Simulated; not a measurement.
# A SrO/KF heterostructure: alignment and tunnelling, part 2 of 4

Is the second crystal in SrO/KF a barrier for electrons, for holes, or both? The lead is SrO rock salt(001) and the layer set into it KF rock salt(001), on a common net of side 3.677 Å (+0.0 % and -4.1 % against typed lattice constants near PBE's). Layer spacings come from each crystal relaxed along the normal on that net, and the joins take the mean spacing. The first steps treat the bulk crystals alone. LDA has lattice constants of its own, so the true strain differs.

LDA DFT, plane waves, PAW files (the session's first sound run).

So far. Step 3 (Band edges, strain -0.0406, crystal KF rock salt(001)): The searched edges give 6.28 eV, as on the mesh.

### Step 4. Relaxing along the normal, strain 0, crystal SrO rock salt(001)

System of this step: SrO. The structure is cubic, space group Fm-3m (No. 225). Conventional cell: a = 5.200 Å, b = 5.200 Å, c = 5.200 Å, α = 90.00°, β = 90.00°, γ = 90.00°. O has 6 Sr at 2.60 Å nearest. Nearest to Sr lie 6 O at 2.60 Å. Farther neighbours and most contacts between anions are not listed.

The crystal is held to the common net and relaxed along the normal.

input.yaml

```yaml
crystal:
  lattice:
    - [3.677, 0.0, 0.0]
    - [0.0, 3.677, 0.0]
    - [0.0, 0.0, 5.1999557118]
  atoms:
    - { symbol: O, position: [0.0, 0.0, 0.0] }
    - { symbol: Sr, position: [0.5, 0.5, 0.0] }
    - { symbol: O, position: [0.5, 0.5, 0.5] }
    - { symbol: Sr, position: [0.0, 0.0, 0.5] }
kpoints:
  mp_grid: { grid: [6, 6, 6] }
scf:
  occupations: { method: fixed }
  max_iter: 120
hamiltonian:
  xc: lda
output: {}
relax:
  f_tol: 0.01
  max_steps: 40
  cell: { fix: [a, b, angles] }
```

Run with:

```console
$ dft run input.yaml --threads 4 --pin off --max-ram 10240MiB --backend cpu --events-out ev --progress --plain --runs-dir out
```

Numbers of over 12 decimals in the logs are rounded to 6 here.

What it wrote:

```text
[...]
Crystal: 4 atoms, lattice volume = 70.305 Å³
Basis set: ecut = 420 eV, 1393 PW (Γ)
Bands: 20, of which v1, the nominal top of the filled ones, is band 16 counted from 1 (15 counted from 0)
Symmetry: 32 space group operations
[...]
k-points: 40 of 216
[...]
SCF iter   1: F=—  HF=-8005.576480 eV  |F-HF|=—  |Δ(HF+E_count)|=         —  Δρ=1.61e-2  dr2=1.88e-1  ethr=1.77e-3  ⟨swp⟩=5.2  Hψ=3908  notcnv=0  defer=49
[...]
SCF iter   7: F=-8005.533353 eV  HF=-8005.533353 eV  |F-HF|=6.54e-10  |Δ(HF+E_count)|=   5.24e-8  Δρ=1.30e-6  dr2=7.75e-10  ethr=3.13e-10  ⟨swp⟩=5.0  Hψ=3111  notcnv=0
SCF 1 converged in 7 iterations: F = -8005.533353 eV  dr2 = 7.75e-10
[...]
relax step   1: F+E_penalty+E_count = -8005.53335348 eV  Δ(F+E_penalty+E_count) = +0.000e0 eV  max|allowed force component| = 3.979e-29 eV/Å  Δτ_max = 0.0000 Å  P = -6.919 GPa  Ω = 70.305 Å³  fix = [a, b, alpha, beta, gamma]  reactions: a -6.919, b -6.919 GPa  (7 SCF iters, dr2 threshold 1.00e-7 eV, accepted)
Crystal: 4 atoms, lattice volume = 66.878 Å³
Basis set: ecut = 420 eV, 1305 PW (Γ)
[...]
SCF iter   6: F=-8005.598257 eV  HF=-8005.598257 eV  |F-HF|=5.49e-8  |Δ(HF+E_count)|=   1.89e-8  Δρ=8.46e-6  dr2=6.34e-8  ethr=1.15e-9  ⟨swp⟩=3.1  Hψ=3521  notcnv=0
SCF 2 converged in 6 iterations: F = -8005.598257 eV  dr2 = 6.34e-8
relax step   2: F+E_penalty+E_count = -8005.59825718 eV  Δ(F+E_penalty+E_count) = -6.490e-2 eV  max|allowed force component| = 8.493e-30 eV/Å  Δτ_max = 0.0000 Å  P = -2.120 GPa  Ω = 66.878 Å³  energy of the carried Pulay correction = +1.072e-2 eV  fix = [a, b, alpha, beta, gamma]  reactions: a -4.617, b -4.617 GPa  (6 SCF iters, dr2 threshold 4.00e-7 eV, accepted)
Crystal: 4 atoms, lattice volume = 67.884 Å³
Basis set: ecut = 420 eV, 1329 PW (Γ)
[...]
SCF iter   5: F=-8005.601675 eV  HF=-8005.601675 eV  |F-HF|=4.13e-9  |Δ(HF+E_count)|=   3.47e-7  Δρ=1.47e-5  dr2=6.07e-8  ethr=1.25e-9  ⟨swp⟩=5.0  Hψ=3375  notcnv=0
SCF 3 converged in 5 iterations: F = -8005.601675 eV  dr2 = 6.07e-8
relax step   3: F+E_penalty+E_count = -8005.60167480 eV  Δ(F+E_penalty+E_count) = -3.418e-3 eV  max|allowed force component| = 1.880e-30 eV/Å  Δτ_max = 0.0000 Å  P = -3.782 GPa  Ω = 67.884 Å³  energy of the carried Pulay correction = +7.518e-3 eV  fix = [a, b, alpha, beta, gamma]  reactions: a -5.342, b -5.342 GPa  (5 SCF iters, dr2 threshold 4.00e-7 eV, accepted)
[...]
relax step   4: F+E_penalty+E_count = -8005.60268734 eV  Δ(F+E_penalty+E_count) = -1.013e-3 eV  max|allowed force component| = 4.172e-30 eV/Å  Δτ_max = 0.0000 Å  P = -3.489 GPa  Ω = 67.696 Å³  energy of the carried Pulay correction = +8.114e-3 eV  fix = [a, b, alpha, beta, gamma]  reactions: a -5.210, b -5.210 GPa  (4 SCF iters, dr2 threshold 4.00e-7 eV, accepted)
[...]
relax step   5: F+E_penalty+E_count = -8005.59660397 eV  Δ(F+E_penalty+E_count) = +6.083e-3 eV  max|allowed force component| = 2.095e-30 eV/Å  Δτ_max = 0.0000 Å  P = -3.636 GPa  Ω = 67.696 Å³  fix = [a, b, alpha, beta, gamma]  reactions: a -5.309, b -5.309 GPa  stress off target by 2.90e-1 GPa on what of the cell is left free  SCF on the basis re-selected at this cell (its energy is not comparable with the rows above)  (6 SCF iters)
[...]
relax step   6: F+E_penalty+E_count = -8005.59695900 eV  Δ(F+E_penalty+E_count) = -3.550e-4 eV  max|allowed force component| = 5.793e-31 eV/Å  Δτ_max = 0.0000 Å  P = -3.501 GPa  Ω = 67.610 Å³  energy of the carried Pulay correction = +2.768e-4 eV  fix = [a, b, alpha, beta, gamma]  reactions: a -5.250, b -5.250 GPa  (4 SCF iters, dr2 threshold 2.11e-7 eV, accepted)
[...]
SCF iter   1: F=—  HF=-8005.596654 eV  |F-HF|=—  |Δ(HF+E_count)|=         —  Δρ=1.50e-5  dr2=3.35e-8  ethr=7.68e-7  ⟨swp⟩=3.0  Hψ=6205  notcnv=0  defer=79
eigensolver tolerance schedule: the retry pair's looser diagonalisation over-reported the residual by 7342.04 of it (diagonalisation noise at an unbounded share of the residual, at the tolerance the schedule requests for it); recorded, not acted on — ethr = c·dr2/N_el stays at c = 1.0e-1
[...]
SCF iter   2: F=—  HF=-8005.596659 eV  |F-HF|=—  |Δ(HF+E_count)|=   5.20e-6  Δρ=6.96e-6  dr2=1.77e-8  ethr=1.05e-10  ⟨swp⟩=3.5  Hψ=2060  notcnv=0  defer=70
[...]
SCF iter   5: F=-8005.596659 eV  HF=-8005.596659 eV  |F-HF|=1.82e-12  |Δ(HF+E_count)|=  8.82e-11  Δρ=1.59e-7  dr2=5.31e-12  ethr=1.00e-12  ⟨swp⟩=4.9  Hψ=2969  notcnv=0
SCF 7 converged in 5 iterations: F = -8005.596659 eV  dr2 = 5.31e-12
relax step   7: F+E_penalty+E_count = -8005.59665939 eV  Δ(F+E_penalty+E_count) = +2.996e-4 eV  max|allowed force component| = 4.289e-30 eV/Å  Δτ_max = 0.0000 Å  P = -3.505 GPa  Ω = 67.610 Å³  fix = [a, b, alpha, beta, gamma]  reactions: a -5.251, b -5.251 GPa  stress off target by 1.14e-2 GPa on what of the cell is left free  SCF on the basis re-selected at this cell (its energy is not comparable with the rows above)  (5 SCF iters)
[...]
SCF converged after 5 iterations
Free energy (F): -8005.596659 eV
[...]
Internal energy: -8005.596659 eV  (E = F + TS)
E sigma→0 (E₀):  -8005.596659 eV
Fermi energy:    7.685008 eV
[...]
--- Stress (GPa, compression-positive) ---
       -5.251073      -0.000000       0.000000
       -0.000000      -5.251073       0.000000
        0.000000       0.000000      -0.011446
  P = ⅓ Tr σ = -3.5045 GPa (-35.045 kbar)
--- Relaxed structure (5 steps of the walk, 5 accepted, 2 SCFs on fresh bases) ---
[...]
cell:  # Å, volume = 67.6104 Å³
    - [3.677, 0, 0.0]
    - [0, 3.677, 0.0]
    - [0.0, 0.0, 5.000648]
  atoms:
    - { symbol: O, position: [0, 0, 0] }
    - { symbol: Sr, position: [0.5, 0.5, 0] }
    - { symbol: O, position: [0.5, 0.5, 0.5] }
    - { symbol: Sr, position: [0, 0, 0.5] }
```

It took 2.9 s on 4 threads of Intel Xeon 6975P-C (Granite Rapids), shared host; peak memory 0.43 GiB.

Relaxation path:

| step | energy less that of the first step (eV) | largest force component (eV/Å) | pressure (GPa) | volume (Å³) |
| --- | --- | --- | --- | --- |
| 1 | 0.0000 | 0.0000 | -6.92 | 70.31 |
| 2 | -0.0649 | 0.0000 | -2.12 | 66.88 |
| 3 | -0.0683 | 0.0000 | -3.78 | 67.88 |
| 4 | -0.0693 | 0.0000 | -3.49 | 67.70 |
| 5* | -0.0633 | 0.0000 | -3.64 | 67.70 |
| 6 | -0.0636 | 0.0000 | -3.50 | 67.61 |
| 7* | -0.0633 | 0.0000 | -3.50 | 67.61 |

Relaxation steps marked * repeat the geometry before them on a plane-wave basis chosen anew for their cell, so energy and pressure can jump there.

The run keeps the 32 symmetry operations that it works with, so distortions that break them were not tested.

| cell as run | before | after | change |
| --- | --- | --- | --- |
| a (Å) | 3.677 | 3.677 | +0.0 % |
| b (Å) | 3.677 | 3.677 | +0.0 % |
| c (Å) | 5.200 | 5.001 | -3.8 % |
| volume (Å³/atom) | 17.58 | 16.90 | -3.8 % |

The relaxed structure:

```xyz
4
Lattice="3.6770 0.0000 0.0000 0.0000 3.6770 0.0000 0.0000 0.0000 5.0006" Properties=species:S:1:pos:R:3 pbc="T T T"
O     0.0000    0.0000    0.0000
Sr    1.8385    1.8385    0.0000
O     1.8385    1.8385    2.5003
Sr    0.0000    0.0000    2.5003
```

This step gave:

```
free energy  : -8005.5967 eV
Fermi energy : 7.685 eV
pressure     : -3.505 GPa
```

The cell shrank by 3.8 % in volume.

### Step 5. The bulk crystal and its band edges, strain 0, crystal SrO rock salt(001)

The band edges of the next crystal.

input.yaml

```yaml
crystal:
  lattice:
    - [3.677, 0.0, 0.0]
    - [0.0, 3.677, 0.0]
    - [0.0, 0.0, 5.0006480741]
  atoms:
    - { symbol: O, position: [0.0, 0.0, 0.0] }
    - { symbol: Sr, position: [0.5, 0.5, 0.0] }
    - { symbol: O, position: [0.5, 0.5, 0.5] }
    - { symbol: Sr, position: [0.0, 0.0, 0.5] }
kpoints:
  mp_grid: { grid: [8, 8, 6] }
  band_path: { path: [VBM, CBM], npoints: 24 }
scf:
  occupations: { method: fixed }
  max_iter: 120
hamiltonian:
  xc: lda
output:
  eigenvalues: true
checkpoint:
  write: SrO.run
  compress: false
  write_wavefunctions: false
```

What it wrote:

```text
[...]
Crystal: 4 atoms, lattice volume = 67.610 Å³
Basis set: ecut = 420 eV, 1329 PW (Γ)
Bands: 20, of which v1, the nominal top of the filled ones, is band 16 counted from 1 (15 counted from 0)
Symmetry: 32 space group operations
[...]
k-points: 60 of 384
[...]
SCF iter   1: F=—  HF=-8005.639754 eV  |F-HF|=—  |Δ(HF+E_count)|=         —  Δρ=1.62e-2  dr2=1.81e-1  ethr=1.77e-3  ⟨swp⟩=5.2  Hψ=5974  notcnv=0  defer=79
[...]
SCF iter   7: F=-8005.596808 eV  HF=-8005.596808 eV  |F-HF|=2.21e-9  |Δ(HF+E_count)|=   6.05e-8  Δρ=2.13e-6  dr2=2.51e-9  ethr=3.13e-10  ⟨swp⟩=6.9  Hψ=5338  notcnv=0
SCF 1 converged in 7 iterations: F = -8005.596808 eV  dr2 = 2.51e-9
[...]
SCF converged after 7 iterations
Free energy (F): -8005.596808 eV
[...]
Internal energy: -8005.596808 eV  (E = F + TS)
E sigma→0 (E₀):  -8005.596808 eV
Fermi energy:    7.684943 eV
[...]
--- Band table (eV; the first three rows and the last of 60) ---
  k-point 0: bands = [... 12 lower, 7.4529, 7.5283, 7.5283, 7.6849, 10.6378, 11.3888, 13.6670, 13.6670]
  k-point 1: bands = [... 12 lower, 7.4289, 7.4289, 7.4832, 7.4832, 10.7784, 11.7445, 13.5577, 14.0005]
  k-point 2: bands = [... 12 lower, 7.3802, 7.3802, 7.4000, 7.4000, 11.1937, 12.4438, 12.7070, 14.1775]
  k-point 59: bands = [... 12 lower, 7.0543, 7.0543, 7.0543, 7.0543, 13.7316, 13.7316, 13.7316, 13.7316]
```

Run time: 1.7 s. Hardware: 4 threads; peak memory 0.41 GiB; 5.6 s of CPU time.

Numbers from this step:

```
free energy         : -8005.5968 eV
gap on the k-mesh   : 2.953 eV
gap on path         : 2.953 eV, by band count; negative where bands overlap
edge places on path : 0, 0 1/A along the path
```

Levels at VBM (eV): -0.32, -0.23, -0.23, -0.16, -0.16, 0.00, 2.95, 3.70, 5.98, 5.98.

The searched edges give 2.95 eV, as on the mesh.

### Step 6. Transmission through the layer, stack SrO 7 / KF 1, barrier thickness 2.54 Å

This step: LDA DFT, plane waves, PAW files; ballistic transmission by layer matching, the first crystal as both leads.

System of this step: SrO (7) / KF (1). The cell holds 16 atoms: 7 O, 7 Sr, 1 F and 1 K. Its edges and angles: a = 3.677 Å, b = 3.677 Å, c = 20.077 Å, α = 90.0°, β = 90.0°, γ = 90.0°. Regions: 0: SrO, 14 atoms (7 O and 7 Sr); 1: KF, 2 atoms (1 F and 1 K). The structure's axis is c.

The layer is set into the first crystal, whose middle serves as both leads. T(E) is solved over a window about the lead's gap, at the wavevectors (0, 0).

input.yaml

```yaml
crystal:
  lattice:
    - [3.677, 0.0, 0.0]
    - [0.0, 3.677, 0.0]
    - [0.0, 0.0, 20.0771744054]
  atoms:
    - { symbol: O, position: [0.0, 0.0, 0.0] }
    - { symbol: Sr, position: [0.5, 0.5, 0.0] }
    - { symbol: O, position: [0.5, 0.5, 0.1245356536] }
    - { symbol: Sr, position: [0.0, 0.0, 0.1245356536] }
    - { symbol: O, position: [0.0, 0.0, 0.2490713072] }
    - { symbol: Sr, position: [0.5, 0.5, 0.2490713072] }
    - { symbol: O, position: [0.5, 0.5, 0.3736069608] }
    - { symbol: Sr, position: [0.0, 0.0, 0.3736069608] }
    - { symbol: O, position: [0.0, 0.0, 0.4981426144] }
    - { symbol: Sr, position: [0.5, 0.5, 0.4981426144] }
    - { symbol: O, position: [0.5, 0.5, 0.622678268] }
    - { symbol: Sr, position: [0.0, 0.0, 0.622678268] }
    - { symbol: O, position: [0.0, 0.0, 0.7472139216] }
    - { symbol: Sr, position: [0.5, 0.5, 0.7472139216] }
    - { symbol: F, position: [0.5, 0.5, 0.8736069608] }
    - { symbol: K, position: [0.0, 0.0, 0.8736069608] }
kpoints:
  mp_grid: { grid: [8, 8, 1] }
scf:
  occupations: { method: fixed }
  max_iter: 120
hamiltonian:
  xc: lda
output:
  eigenvalues: true
  transmission:
    leads: [[6, 8]]
    kpoints: [[0.0, 0.0]]
    e_range: [-1.5, 5.0]
    de: 0.08
  write_potential: true
  write_density: true
  volumetric_format: npy
```

What it wrote:

```text
[...]
Crystal: 16 atoms, lattice volume = 271.450 Å³
Basis set: ecut = 420 eV, 5323 PW (Γ)
Bands: 80, of which v1, the nominal top of the filled ones, is band 64 counted from 1 (63 counted from 0)
Symmetry: 16 space group operations
[...]
k-points: 15 of 64
[...]
SCF iter   1: F=—  HF=-30312.183644 eV  |F-HF|=—  |Δ(HF+E_count)|=         —  Δρ=1.67e-2  dr2=7.55e-1  ethr=1.77e-3  ⟨swp⟩=6.6  Hψ=5142  notcnv=0  defer=186
[...]
SCF iter   9: F=-30312.014954 eV  HF=-30312.014954 eV  |F-HF|=1.66e-8  |Δ(HF+E_count)|=   1.31e-8  Δρ=2.78e-6  dr2=2.87e-8  ethr=7.81e-11  ⟨swp⟩=17.1  Hψ=6932  notcnv=0
SCF 1 converged in 9 iterations: F = -30312.014954 eV  dr2 = 2.87e-8
[...]
transmission: 5 of 38 steps passed
transmission: 13 of 38 steps passed
[...]
transmission: 38 of 38 steps passed
SCF converged after 9 iterations
Free energy (F): -30312.014954 eV
[...]
Internal energy: -30312.014954 eV  (E = F + TS)
E sigma→0 (E₀):  -30312.014954 eV
Fermi energy:    7.394651 eV
[...]
--- Band table (eV; the first three rows and the last of 15) ---
  k-point 0: bands = [... 60 lower, 7.2449, 7.2824, 7.2824, 7.3138, 10.3214, 10.5779, 10.8583, 10.9224, ... 12 higher]
  k-point 1: bands = [... 60 lower, 6.9826, 7.0895, 7.1272, 7.2865, 10.7380, 10.9814, 11.2395, 11.3847, ... 12 higher]
  k-point 2: bands = [... 60 lower, 6.7442, 6.7826, 6.8567, 7.2059, 11.8027, 12.0150, 12.2133, 12.3627, ... 12 higher]
  k-point 14: bands = [... 60 lower, 7.0458, 7.0905, 7.0905, 7.3947, 10.5392, 10.5392, 11.2458, 11.2458, ... 12 higher]
--- Transmission ---
  basis      : 121 plane waves across, 38 finite elements along
  points     : 1, as listed
  energies   : 82 from -1.500000 to 4.980000 eV about the Fermi level, 0.080000 eV apart; the leads are filled to 1.463386 eV, and channels, transmission and decay are at 1.460000 eV
  crystal 0  : O1Sr1, at the sites [6, 8], period 2.5003 Å, over 17.50 Å; its Hamiltonian steps by up to 4.7 meV
    offset         : up to 0.0000 Å between an atom of the period and one for which it stands
    channels       : 0.000000e0 a spin
    conductance    : none, the energies end too early or step too widely for 300 K: set another output.transmission.e_range or a lower de, or, where they end at an eighth of basis.ecutwfc, a higher one
    slowest decay  : 0.2597 /Å at (0.0000, 0.0000)
  junction   : crystal 0 to crystal 0, 8.53 to 26.10 Å
    transmission   : 0.000000e0 a spin
[...]
```

It took 7 s on 4 threads; peak memory 0.88 GiB.

A gap read on the k-mesh alone can miss the band edges.

Numbers from this step:

- free energy: -30312.0150 eV
- Fermi energy: 7.395 eV
- gap on the k-mesh: 2.927 eV
- potential step in the lower lead: 4.7 meV
- slowest decay in the lead, at its filling level: 0.2597 Å⁻¹

One spin. The transmission, mean over the listed wavevectors by energy, zero at the highest filled level on the SCF mesh:

| energy (eV) | transmission, mean over the listed wavevectors |
| --- | --- |
| -1.50 | 0.0572 |
| -1.34 | 0.157 |
| -1.18 | 0.275 |
| -0.94 | 0.495 |
| -0.78 | 0.673 |
| -0.62 | 0.872 |
| -0.46 | 1.00 |
| -0.30 | 0.907 |
| -0.06 | 0 |
| 0.02 | 0 |
| 0.10 | 0 |
| 0.26 | 0 |
| 0.42 | 0 |
| 0.58 | 0 |
| 0.74 | 0 |
| 0.98 | 0 |
| 1.14 | 0 |
| 1.30 | 0 |
| 1.46 | 0 |
| 1.62 | 0 |
| 1.86 | 0 |
| 2.02 | 0 |
| 2.18 | 0 |
| 2.34 | 0 |
| 2.50 | 0 |
| 2.74 | 0 |
| 2.90 | 0.00825 |
| 3.06 | 0.0424 |
| 3.22 | 0.0814 |
| 3.38 | 0.120 |
| 3.54 | 0.153 |
| 3.78 | 1.08 |
| 3.94 | 1.18 |
| 4.10 | 1.22 |
| 4.26 | 1.24 |
| 4.42 | 1.26 |
| 4.66 | 1.29 |
| 4.82 | 1.30 |
| 4.98 | 1.31 |

Lower lead, k parallel (0, 0); values up to 1.5 1/Å, a degenerate pair printed once or twice; energies at which all values exceed this have no row. The Im kz of the slowest decaying states by energy, zero at the highest filled level on the SCF mesh:

| energy (eV) | decay 1 (Å⁻¹) | decay 2 (Å⁻¹) | decay 3 (Å⁻¹) | decay 4 (Å⁻¹) |
| --- | --- | --- | --- | --- |
| -1.5000 | 0.771 | 1.13 | 1.38 | - |
| -1.2600 | 0.712 | 1.10 | 1.35 | - |
| -1.0200 | 0.638 | 1.07 | 1.33 | - |
| -0.7800 | 0.535 | 1.03 | 1.30 | - |
| -0.4600 | 0.199 | 0.989 | 1.26 | - |
| -0.2200 | 0.162 | 0.173 | 0.375 | 0.954 |
| 0.0200 | 0.0953 | 0.230 | 0.389 | 0.563 |
| 0.2600 | 0.157 | 0.277 | 0.467 | 0.656 |
| 0.5000 | 0.194 | 0.313 | 0.510 | 0.718 |
| 0.7400 | 0.219 | 0.341 | 0.536 | 0.763 |
| 0.9800 | 0.238 | 0.365 | 0.552 | 0.750 |
| 1.2200 | 0.251 | 0.385 | 0.562 | 0.702 |
| 1.4600 | 0.260 | 0.402 | 0.567 | 0.649 |
| 1.7800 | 0.266 | 0.422 | 0.567 | 0.571 |
| 2.0200 | 0.266 | 0.434 | 0.505 | 0.564 |
| 2.2600 | 0.262 | 0.427 | 0.444 | 0.558 |
| 2.5000 | 0.253 | 0.330 | 0.453 | 0.550 |
| 2.7400 | 0.188 | 0.239 | 0.461 | 0.540 |
| 2.9800 | 0.216 | 0.468 | 0.527 | 0.780 |
| 3.2200 | 0.180 | 0.473 | 0.513 | 0.740 |
| 3.4600 | 0.118 | 0.478 | 0.496 | 0.700 |
| 3.7800 | 0.471 | 0.482 | 0.649 | 0.937 |
| 4.0200 | 0.448 | 0.484 | 0.613 | 0.938 |
| 4.2600 | 0.424 | 0.486 | 0.579 | 0.939 |
| 4.5000 | 0.396 | 0.486 | 0.549 | 0.939 |
| 4.7400 | 0.364 | 0.486 | 0.522 | 0.938 |

Lower lead, k parallel (0, 0). Table of Re kz of states that move upwards by energy, zero at the highest filled level on the SCF mesh:

| energy (eV) | channel 1 (Å⁻¹) | channel 2 (Å⁻¹) | channel 3 (Å⁻¹) | channel 4 = channel 5 (Å⁻¹) |
| --- | --- | --- | --- | --- |
| -1.5000 | -0.501 | 0.740 | - | - |
| -1.2600 | -0.401 | 0.850 | - | - |
| -1.0200 | -0.329 | 0.937 | - | - |
| -0.7800 | -0.265 | 1.02 | - | - |
| -0.4600 | -0.179 | 1.19 | - | - |
| -0.2200 | -0.0979 | - | - | - |
| 0.0200 | - | - | - | - |
| 0.2600 | - | - | - | - |
| 0.5000 | - | - | - | - |
| 0.7400 | - | - | - | - |
| 0.9800 | - | - | - | - |
| 1.2200 | - | - | - | - |
| 1.4600 | - | - | - | - |
| 1.7800 | - | - | - | - |
| 2.0200 | - | - | - | - |
| 2.2600 | - | - | - | - |
| 2.5000 | - | - | - | - |
| 2.7400 | - | - | - | - |
| 2.9800 | -1.06 | - | - | - |
| 3.2200 | -0.918 | - | - | - |
| 3.4600 | -0.819 | - | - | - |
| 3.7800 | -0.713 | 0.140 | - | - |
| 4.0200 | -0.643 | 0.229 | - | - |
| 4.2600 | -0.580 | 0.305 | - | - |
| 4.5000 | -0.519 | 0.374 | - | - |
| 4.7400 | -0.462 | 0.441 | - | - |

At the listed wavevectors the lead's channels close after -0.14 eV and open again at +2.90 eV (grid energies). At +3.10 eV, 0.2 eV over the upper of these grid energies, the mean transmission is 0.052, and at -0.34 eV it is 0.89. In the worse lead the potential repeats within 4.7 meV, which the program lets pass.

(Continued in part 3 of 4.)

[Logs are printed without paths, hosts, clocks, repeated set-up lines and the standing remarks that a program may print on its own settings, such as how far it seeks lower states.]

[Hosts, paths, dates, database ids (printed as entryN), source tags and the programs' standing remarks are cut or masked in the printed files.]
